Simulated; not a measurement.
Entries from a set of simulations; values are calculated unless marked as measured.

BN (F-43m):Mg_B-H (0), core-level shifts. The cell holds 65 atoms: 31 B, 32 N, 1 Mg and 1 H. Its edges and angles: a = 7.220 Å, b = 7.220 Å, c = 7.220 Å, α = 90.0°, β = 90.0°, γ = 90.0°. It derives from BN (space group F-43m). Nearest the centre at fractional (0.500, 0.500, 0.500): Mg57 at 0.05 Å, N53 at 1.80 Å, N31 at 1.80 Å, N46 at 1.81 Å, N8 at 1.87 Å, B60 at 2.58 Å, B58 at 2.58 Å, B50 at 2.58 Å. The calculation used plane-wave PAW DFT, r2SCAN; core-level binding energies by total-energy differences with a full core hole, atom by atom, with cutoff 500 eV, 1×1×1 k-mesh, smearing width 0.01 eV, host energy dense -272.003 eV/atom, host miss at planned k 0.0414025 eV/atom, planned k 1x1x1 Gamma-centred, labelled N_a: 63, B_b: 0, Mg_c: 56, N_d: 52, N_e: 7, B_f: 59, N_g: 23, PAW set soft 2, cell from the host's, relaxed in a run of its own. The shift of N 1s on N53, 1.8 Å from the centre is -1.34 eV, the shift of N 1s on N8, 1.9 Å from the centre is +0.67 eV and the shift of B 1s on B60, 2.6 Å from the centre is -0.41 eV. The shift of N 1s on N24, 3.0 Å from the centre is +0.03 eV. It took 1 run, 3 min in all on 4 threads of Arm Neoverse V1, shared host (the runs of this entry). The largest shift is -1.34 eV, on N53: a lower binding energy, as for an atom that has gained charge or whose hole is screened by the defect's electrons. Total-energy differences hold the final-state screening. The far atom is only some ångströms off, so it stands for the bulk roughly; holes see their images. One k-point samples the zone, so gaps and level spacings can miss the band edges. Keep in mind: sampling at the zone centre alone can move energies of charged and open-shell states by tenths of an eV or more in cells of this size; the images are only 7.2 Å apart; r2SCAN makes the gap too small and tends to spread out bound carriers.

[Hosts, paths, dates, database ids (printed as entryN), source tags and the programs' standing remarks are cut or masked in the printed files.]
